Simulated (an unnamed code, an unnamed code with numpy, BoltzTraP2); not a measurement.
# LiCuI2 (invented, started as alpha-NaFeO2): Seebeck coefficient, 900 K against p-type doping, fitted and tested on a withheld row

System: LiCuI2 (invented, started as alpha-NaFeO2), 1 Li, 1 Cu and 2 I in the cell, space group R-3m. Cell as run: a = 7.193, b = 7.193, c = 7.193 Å, angles 33.6, 33.6, 33.6°, 4 atoms. From the study “Carriers in LiCuI2 (invented, started as alpha-NaFeO2)”.

Method: DFT PBE, scalar-relativistic, plane waves, PAW (unnamed code). Settings shared by all rows: cutoff 420 eV. Semilocal functionals usually give gaps that are too small, and light masses that are too light along with them. Spin–orbit coupling is left out, which can shift and split bands of the heavier elements. The structure was built on a prototype and is not known to exist; its stability against other structures was not tested.

Boltzmann transport in rigid bands with a constant relaxation time, without phonon drag. Mean of the diagonal.

Results; the value marked ? is withheld:

```csv
p-type doping (cm⁻³),"Seebeck coefficient, 900 K (μV/K)"
1.000e17,75.8
1.000e18,828.7
3.000e18,765.6
1.000e19,665.5
3.000e19,?
1.000e20,467.3
3.000e20,372.4
1.000e21,267.7
```

Q: Fit the rows given and predict the Seebeck coefficient, 900 K at p-type doping = 3.000e19 cm⁻³.

**Law.** For a non-degenerate semiconductor the Seebeck coefficient moves by (k/e) ln 10 = 198 μV/K for each decade of carriers, a straight line in log10 n. Only rows with |S| over 200 μV/K (a picked bound, near the onset of degeneracy) and past any maximum of |S| are used. In symbols, S = c0 + c1 log10 n, with Seebeck coefficient, 900 K in μV/K.

**Fit.** Least squares on 5 rows: the means are 19.7908 for log10 n and 507.7 for the value; the sums about the means are Sxx = 4.32823 and Sxy = -855.12. So c1 = Sxy/Sxx = -197.568 and c0 = 507.7 − c1 × 19.7908 = 4417.72.

```csv
p-type doping (cm⁻³),log10 n,computed,fit,computed − fit
3.000e18,18.477,765.6,767.26,-1.66
1.000e19,19,665.5,663.93,1.57
1.000e20,20,467.3,466.36,0.94
3.000e20,20.477,372.4,372.12,0.28
1.000e21,21,267.7,268.79,-1.09
```

The slope is -198 μV/K a decade, 100 % of the non-degenerate 198.

**Prediction.** At p-type doping = 3.000e19 cm⁻³, log10 n = 19.477, so the law predicts 569.69 μV/K. The computed value is 571.1 μV/K, 1.41 above the prediction (0.2 % of it). The row lies between fitted rows, so this is an interpolation. The miss is about equal to the rms residual of the fit, 1.21.

Wall times in the study that this comes from, which may hold more runs than are used here (unnamed code, PBE, LiCuI2, 4 atoms, cutoff 420 eV), all on 2 threads of Intel Xeon Platinum 8488C (Sapphire Rapids), shared host:

| run | k-mesh | dense mesh | runs | wall time |
| --- | --- | --- | --- | --- |
| SCF | 6×6×6 | – | 1 | 2.1 s |
| cell relaxation | 9×9×9 | – | 2 | 23 to 37 s each |
| SCF | 9×9×9 | – | 1 | 37 s |
| SCF, dense-mesh levels and bands, from a saved state | 9×9×9 | 18×18×18 | 1 | 29 s |
| SCF and states at listed k-points, from a saved state | 9×9×9 | – | 3 | 5.4 to 13 s each |

[Launcher and loader lines and one remark on files are left out of these logs.]

[Logs are printed without paths, hosts, clocks, repeated set-up lines and the standing remarks that a program may print on its own settings, such as how far it seeks lower states.]

[Hosts, paths, dates, database ids (printed as entryN), source tags and the programs' standing remarks are cut or masked in the printed files.]
